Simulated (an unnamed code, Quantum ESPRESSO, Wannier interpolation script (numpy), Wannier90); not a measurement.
# 2H PtTe2 monolayer: Hall conductivities by two programs, part 2 of 2

The same cell of 2H PtTe2 monolayer goes through two programs. Which numbers are robust?

unnamed code, and Quantum ESPRESSO with Wannier90; PBE, plane waves, spinors with spin–orbit coupling; Wannier interpolation.

So far. Step 7 (Sums over the zone): The model follows the run's bands within 1.5 eV of the Fermi energy to 35 meV r.m.s. and 128 meV at worst, inside the 50 and 400 meV that were set as limits. Step 7 (Sums over the zone): On the meshes from coarse to fine the spin Hall component z:xy at 300 K reads 0.268, 0.264 and 0.262 (hbar/e) e²/h. The last step changes it by under 1 %, so at the Fermi energy the sum has settled for this model.

## 8. Self-consistent run, Quantum ESPRESSO

Level of this step: PBE plane-wave DFT on spinors with spin-orbit coupling, PseudoDojo norm-conserving fully relativistic potentials (Quantum ESPRESSO).

The second program starts from the same cell.

scf.in reads:

```
&control
  calculation = 'scf', prefix = 'w', outdir = './tmp', pseudo_dir = './pseudo'
/
&system
  ibrav = 0, nat = 3, ntyp = 2
  ecutwfc = 71
  occupations = 'smearing', smearing = 'fd', degauss = 0.003675
  nbnd = 59
  noncolin = .true., lspinorb = .true.
/
&electrons
  conv_thr = 1e-09, mixing_beta = 0.4, mixing_mode = 'plain', electron_maxstep = 100
/
CELL_PARAMETERS angstrom
 3.90036429 0.00000000 0.00000000
 -1.95018214 3.37781456 0.00000000
 0.00000000 0.00000000 16.55000000
ATOMIC_SPECIES
 Pt 1.0 Pt.upf
 Te 1.0 Te.upf
ATOMIC_POSITIONS crystal
 Pt -0.00000000 -0.00000000 0.50000000
 Te 0.33333333 0.66666667 0.59348763
 Te 0.33333333 0.66666667 0.40651237
K_POINTS automatic
 6 6 1 0 0 0
```

Started as:

```console
$ OMP_NUM_THREADS=1 mpirun -n 4 pw.x -nk 4 -in scf.in > scf.out
```

Output:

```text
[excerpt: banner, timings and solver notes left out]
Program PWSCF v.7.5 starts
     bravais-lattice index     =            0
     lattice parameter (alat)  =       7.3706  a.u.
     unit-cell volume          =    1471.4163 (a.u.)^3
     number of atoms/cell      =            3
     number of atomic types    =            2
     number of electrons       =        50.00
     number of Kohn-Sham states=           59
[...]
Called by electrons:
     Called by c_bands:
     Called by *egterg:
     Called by h_psi:
     General routines
     Parallel routines
=------------------------------------------------------------------------------=
   JOB DONE.
=------------------------------------------------------------------------------=
=------------------------------------------------------------------------------=
   JOB DONE.
=------------------------------------------------------------------------------=
[key lines of the parts left out:]
!    total energy              =    -680.87937964 Ry
the Fermi energy is     2.0342 ev
convergence has been achieved in  10 iterations
```

Numbers from this step:

| Quantity | Value |
| --- | --- |
| Fermi energy | 2.034 eV |

The run, held to time reversal, converged; its Fermi energy lies at 2.03 eV on this program's zero.

## 9. States on the Wannier mesh

This interface needs every point of a uniform mesh, without symmetry, and many empty states for the outer window.

nscf.in reads:

```
&control
  calculation = 'nscf', prefix = 'w', outdir = './tmp', pseudo_dir = './pseudo', verbosity = 'low'
/
&system
  ibrav = 0, nat = 3, ntyp = 2
  ecutwfc = 71
  occupations = 'smearing', smearing = 'fd', degauss = 0.003675
  nbnd = 122
  noncolin = .true., lspinorb = .true.
  nosym = .true., noinv = .true.
/
&electrons
  conv_thr = 1e-09, mixing_beta = 0.4, mixing_mode = 'plain', electron_maxstep = 100, diago_full_acc = .true.
/
CELL_PARAMETERS angstrom
 3.90036429 0.00000000 0.00000000
 -1.95018214 3.37781456 0.00000000
 0.00000000 0.00000000 16.55000000
ATOMIC_SPECIES
 Pt 1.0 Pt.upf
 Te 1.0 Te.upf
ATOMIC_POSITIONS crystal
 Pt -0.00000000 -0.00000000 0.50000000
 Te 0.33333333 0.66666667 0.59348763
 Te 0.33333333 0.66666667 0.40651237
K_POINTS crystal
16
 0.0000000000 0.0000000000 0.0000000000 0.06250000
 0.0000000000 0.2500000000 0.0000000000 0.06250000
 0.0000000000 0.5000000000 0.0000000000 0.06250000
 ... (the rest of the uniform mesh)
```

Started as:

```console
$ OMP_NUM_THREADS=1 mpirun -n 4 pw.x -nk 4 -in nscf.in > nscf.out
```

Output:

```text
[excerpt: banner, timings and solver notes left out]
[banner, memory and clock lines left out]
     bravais-lattice index     =            0
     lattice parameter (alat)  =       7.3706  a.u.
     unit-cell volume          =    1471.4163 (a.u.)^3
     number of atoms/cell      =            3
     number of atomic types    =            2
     number of electrons       =        50.00
     number of Kohn-Sham states=          122
     kinetic-energy cutoff     =      71.0000  Ry
     charge density cutoff     =     284.0000  Ry
[...]
13.1483  13.1508  13.2614  13.2698  14.6759  14.8611  15.1296  15.1462
    15.3099  15.5348  15.9626  16.0588  16.1692  16.2624  16.3665  16.3842
    16.5716  16.5998  16.7022  16.7133  17.1640  17.1821  17.4099  17.4151
    17.8011  17.9667  18.6258  18.6485  19.2432  19.2896  19.5730  19.5836
    19.7049  19.7231
     the Fermi energy is     2.1369 ev
     (compare with:     2.0342 eV, computed in scf)
     XML data file, pseudopotentials, collected wavefunctions
```

## 10. Overlaps, projections and spin matrices

Overlaps between neighbouring points give spreads and the position operator; the spin matrices serve the spin current.

pw2wan.in reads:

```
&inputpp
  outdir = './tmp', prefix = 'w', seedname = 'w'
  write_mmn = .true., write_amn = .true., write_spn = .true., spn_formatted = .true.
/
```

Started as:

```console
$ OMP_NUM_THREADS=1 mpirun -n 4 pw2wannier90.x -in pw2wan.in > pw2wannier90.out
```

Output:

```text
[excerpt: banner, timings and solver notes left out]
[banner, memory and clock lines left out]
     Reading nscf_save data
     ./tmp/w.save/
     IMPORTANT: XC functional enforced from input :
     Exchange-correlation= PBE
                           (   1   4   3   4   0   0   0)
     Any further DFT definition will be discarded
     Please, verify this is what you really want
     Reading collected, re-writing distributed wavefunctions
      Spin CASE ( non-collinear )
  Wannier mode is: standalone
  -----------------
  *** Reading nnkp
  -----------------
[...]
0.000000    0.000000    2.121597  2  1  1    1.000000
[... cut ...]
  *** Compute  A projections
  Number of local k points =       16
  AMN calculated
  ---------------
  *** Compute  M
  ---------------
  Number of local k points =       16
  MMN calculated
  ------------------
  *** Compute  Spin
  ------------------
  Number of local k points =       16
  SPIN calculated
  *** Orbital terms are not computed
  *** SHC terms are not computed
  ----------------
  *** Write bands
  ----------------
  *** Plot info is not printed
  *** Parity info is not printed
  ------------
  *** Stop pp
  ------------
     Internal routines:
     Internal routines:
```

## 11. Wannier90

Wannier90 first disentangles the subspace, then fixes the gauge.

w.win reads:

```
num_wann = 28
num_bands = 94
exclude_bands = 1-28
dis_win_max = 18.41
dis_froz_max = 3.99
dis_num_iter = 200
dis_conv_tol = 1e-7
dis_mix_ratio = 0.8
num_iter = 200
conv_tol = 1e-6
conv_window = 4
num_print_cycles = 50
guiding_centres = true
spinors = true
spn_formatted = true
write_u_matrices = true
begin projections
f=-0.000000,-0.000000,0.500000:s;d
f=0.333333,0.666667,0.593488:s;p
f=0.333333,0.666667,0.406512:s;p
end projections
begin unit_cell_cart
ang
 3.90036429 0.00000000 0.00000000
 -1.95018214 3.37781456 0.00000000
 0.00000000 0.00000000 16.55000000
end unit_cell_cart
begin atoms_frac
Pt -0.00000000 -0.00000000 0.50000000
Te 0.33333333 0.66666667 0.59348763
Te 0.33333333 0.66666667 0.40651237
end atoms_frac
mp_grid = 4 4 1
begin kpoints
 0.0000000000 0.0000000000 0.0000000000
 0.0000000000 0.2500000000 0.0000000000
 0.0000000000 0.5000000000 0.0000000000
 ... (the rest of the uniform mesh)
end kpoints
```

Started as:

```console
$ OMP_NUM_THREADS=1 mpirun -n 4 wannier90.x w > wannier90.out
```

Output:

```text
[excerpt: banners, tables of k-points and intermediate centres left out]
                                    SYSTEM
                                    ------
                              Lattice Vectors (Ang)
                    a_1     3.900364   0.000000   0.000000
                    a_2    -1.950182   3.377815   0.000000
                    a_3     0.000000   0.000000  16.550000
                   Unit Cell Volume:     218.04141  (Ang^3)
                        Reciprocal-Space Vectors (Ang^-1)
                    b_1     1.610923   0.930067  -0.000000
[...]
 All done: wannier90 exiting
```

Read from the output:

```yaml
gauge_invariant_spread: 36.85 Å²
diagonal_spread: 0.01219 Å²
off_diagonal_spread: 6.974 Å²
total_spread: 43.83 Å²
```

Interpolated by postw90 (geninterp) along a path through the zone, the model misses the run's bands near the Fermi energy by 35 meV r.m.s. (124 meV at most).

## 12. Sums over the zone

The same sums are made on Wannier90's model.

A script takes Wannier90's subspace and gauge as they are, with no iterations of its own, and reads the exact spin matrices. Pairs of states closer than 0.02 eV are damped in the spin and orbital sums (the key broadening serves the optics alone). Meshes are rounded to multiples of the Wannier mesh, and the results are averaged over the point group, which imposes its zeros and equalities. The cell holds 16.6 Å along the normal, vacuum included. Logs give S/cm of that cell; tables and results give the sheet's conductance, and components with a current or field along the normal have no meaning.

berry.in reads:

```
seed = w
model = wannier90
reduce_mesh = true
fermi_energy = 2.03416
temperature = 300
threads = 4
electrons = 22
meshes = 48 48 1  104 104 1  156 156 1
outer_window = -11.69 18.41
frozen_window = -11.69 3.99
broadening = 0.05
plane = -0.5 -0.5 -0.0  1 0 0  0 1 0
plane_points = 61
node_window = 0.2
node_mesh = 14
```

Started as:

```console
$ python berry.py berry.in
```

Output:

```text
Wannier interpolation of Berry-phase quantities

 bands 94, functions 28, k-points 16 (4 4 1), neighbours 8
 states in the outer window: 82 to 92; frozen: 26 to 26
 subspace: Omega_I = 36.8482 A^2 [...]; least singular value of the projections 4.05e-01; [...]; share on the trial orbitals 0.9488
 total spread 43.8348 A^2
   n      centre (A)                     spread (A^2)
   1   -0.0022    0.0288    8.2750     2.0835
   2   -0.0022    0.0288    8.2750     2.0835
   3    0.0000   -0.0006    8.2750     1.1561
   4    0.0000   -0.0006    8.2750     1.1561
   5    0.0001   -0.0089    8.2750     1.1275
   6    0.0001   -0.0089    8.2750     1.1275
[...]
sums are averaged over 24 operations of the point group (12 with time reversal)
 Fermi level of the model for 22 electrons at 300 K: 2.1463 eV (+112 meV from the typed one)
 model ready after 1 s

 anomalous Hall conductivity at the Fermi level (S/cm)
   mesh            T = 0: yz          zx          xy    |  T: yz          zx          xy       seconds   points summed
   48   48    1          0.0         0.0         0.0  |         0.0         0.0         0.0       0.7      2304
  104  104    1          0.0         0.0         0.0  |         0.0         0.0         0.0       0.4      1120
  156  156    1          0.0         0.0         0.0  |         0.0         0.0         0.0       0.8      2352
 mesh 48 48 1: spin Hall z:xy x:yz y:zx      20.8     -13.8      68.3; orbital     717.1    -169.5     181.1; Nernst   0.000   0.000   0.000
 mesh 104 104 1: spin Hall z:xy x:yz y:zx      22.3     -14.2      69.0; orbital     717.1    -169.6     180.5; Nernst   0.000   0.000   0.000
 mesh 156 156 1: spin Hall z:xy x:yz y:zx      23.3     -14.2      69.0; orbital     716.4    -169.4     180.5; Nernst   0.000   0.000   0.000
 largest part removed by the averaging on the shifted mesh 48 48 1 (noise of model and mesh): ahc 1, shc 8, ohc 4

 at the Fermi level, T = 300 K: states below 22.000, density of states 2.788 /eV a cell
[...]
plasma energies xx yy zz (eV):    2.584    2.584    0.000
[...]
spin Hall conductivity ((hbar/e) S/cm); rows current, columns field
   x         0.0        0.0        0.0
             0.0        0.0      -14.2
             0.0      -69.0        0.0
   y         0.0        0.0       14.2
             0.0        0.0        0.0
            69.0        0.0        0.0
   z         0.0       23.3        0.0
           -23.3        0.0        0.0
             0.0        0.0        0.0
 orbital (atom-centred) Hall conductivity ((hbar/e) S/cm); rows current, columns field
   x         0.0        0.0        0.0
             0.0        0.0     -169.4
             0.0     -180.5        0.0
   y         0.0        0.0      169.4
             0.0        0.0        0.0
           180.5        0.0        0.0
   z         0.0      716.4        0.0
          -716.4        0.0        0.0
             0.0        0.0        0.0
[...]
curvature map on 61 x 61 points: largest |Omega| x y z (A^2)        0.0        0.0       82.0

 touching points of neighbouring bands within 0.2 eV: 10 found (0 s; the search isn't exhaustive)
    k (fractional)              lower band  E-EF (eV)  Chern number
  -0.1400   0.0077   0.0000       21       0.039 line or unresolved
   0.0051   0.1705   0.0000       21      -0.161 line or unresolved
   0.0201  -0.1295   0.0000       21       0.127 line or unresolved
  -0.1135   0.1116   0.0000       21       0.173 line or unresolved
   0.1405  -0.0359   0.0000       21       0.096 line or unresolved
   0.0093   0.1266   0.0000       21       0.066 line or unresolved
   0.2345   0.2955   0.0000       23       0.072 line or unresolved
   0.2937   0.2369   0.0000       23       0.064 line or unresolved
  -0.2593  -0.2715   0.0000       23       0.030 line or unresolved
   0.2731  -0.2736   0.0000       23       0.178 line or unresolved

 done after 4 s
```

It took 4.5 s on 4 threads; peak memory 0.15 GiB; 10 s of CPU time.

Counting electrons on the dense mesh moves the Fermi energy by +112 meV from the typed one; the mesh and smearing of the self-consistent run and the miss of the model all enter. All sums of the script use the moved value.

The model follows the run's bands within 1.5 eV of the Fermi energy to 35 meV r.m.s. and 124 meV at worst, inside the 50 and 400 meV that were set as limits.

On the meshes from coarse to fine the spin Hall component z:xy at 300 K reads 0.089, 0.095 and 0.100 (hbar/e) e²/h. The value is small, and the last step changes it by about 0.004.

## 13. The two chains compared

Potentials: PAW in the unnamed code, norm-conserving in Quantum ESPRESSO. Cutoffs 420 and 966 eV, self-consistent meshes 6×6×1 and 6×6×1, smearing 0.05 and 0.05 eV.

| quantity | unnamed code | Quantum ESPRESSO |
| --- | --- | --- |
| spin Hall conductivity ((hbar/e) e²/h) | 0.262 | 0.1 |
| miss along the path near the Fermi energy, r.m.s. (eV) | 0.03522 | 0.0346 |

The runs together. Spin Hall conductivity against shift of the Fermi energy, zero at the neutral filling; values in (hbar/e) e²/h:

| shift of the Fermi energy (eV) | unnamed code | Quantum ESPRESSO |
| --- | --- | --- |
| -1.50 | 0.28 | 0.304 |
| -1.40 | 0.184 | 0.204 |
| -1.30 | 0.061 | 0.091 |
| -1.20 | -0.08 | -0.061 |
| -1.10 | -0.219 | -0.181 |
| -1.00 | -0.215 | -0.217 |
| -0.90 | -0.068 | -0.115 |
| -0.80 | 0.06 | 0.021 |
| -0.65 | 0.145 | 0.124 |
| -0.55 | 0.151 | 0.147 |
| -0.45 | 0.147 | 0.166 |
| -0.35 | 0.183 | 0.214 |
| -0.25 | 0.349 | 0.287 |
| -0.15 | 0.41 | 0.256 |
| -0.05 | 0.32 | 0.152 |
| 0.00 | 0.262 | 0.1 |
| 0.05 | 0.229 | 0.05 |
| 0.15 | 0.298 | 0.038 |
| 0.25 | 0.841 | 0.701 |
| 0.35 | 1.40 | 1.41 |
| 0.45 | 1.63 | 1.64 |
| 0.55 | 1.74 | 1.74 |
| 0.65 | 1.75 | 1.75 |
| 0.80 | 1.83 | 1.82 |
| 0.90 | 2.05 | 2.12 |
| 1.00 | 2.26 | 2.33 |
| 1.10 | 2.17 | 2.33 |
| 1.20 | 0.386 | 0.537 |
| 1.30 | -0.037 | -0.029 |
| 1.40 | -0.041 | -0.038 |
| 1.50 | -0.041 | -0.038 |

## 14. Summary of results

* spin Hall conductivity, the unnamed code: 0.262 (hbar/e) e²/h
* spin Hall conductivity, Quantum ESPRESSO: 0.1 (hbar/e) e²/h
* direct gap above the lowest 50 bands: open
* Z₂ index of the sheet: 1

**Reading.** The spin Hall conductivities, 0.262 and 0.1, differ by 62 % of the larger, more than the last mesh step of either sum. The cause can lie in the models or in the self-consistent states themselves; these runs don't tell which. The Z₂ index is 1: the filled bands are those of a quantum spin Hall system, with protected edge states across the direct gap. But these bands overlap the next ones in energy by 0.84 eV, so the system conducts: the index belongs to the lowest 50 bands, and no quantised response follows. Semilocal functionals can invert narrow gaps falsely. In doubt for the unnamed code: the spin Hall value (on a common mesh the model from a second program gives 0.0995 against 0.262 for one component). In doubt for Quantum ESPRESSO: the spin Hall value (on a common mesh the model from a second program gives 0.262 against 0.0995 for one component). Over the scan the two curves (z:xy) lie furthest apart at a shift of 0.15 eV (0.298 against 0.038), which is 11 % of the larger curve's peak. Both models are summed by one script on like meshes, so this tests the states and the Wannier functions, not the sum. The spin operators differ too: projected for the unnamed code, exact for Quantum ESPRESSO. The orbital Hall values in the logs, 3.27 and 3.06, use the same shells but different trial orbitals. Only the intrinsic part is computed; wherever there are carriers, scattering adds side-jump and skew parts of either sign.

[Logs and program files are shortened in this print: banners, set-up blocks, solver, clock and traceback lines can be left out without a mark of their own.]

[Logs are printed without paths, hosts, clocks, repeated set-up lines and the standing remarks that a program may print on its own settings, such as how far it seeks lower states.]

[Hosts, paths, dates, database ids (printed as entryN), source tags and the programs' standing remarks are cut or masked in the printed files.]

[Where a cell is said to come from a database of computed structures, the database is the Materials Project.]

[Lattice constants of own cells that a recipe calls measured were typed without a cited source.]
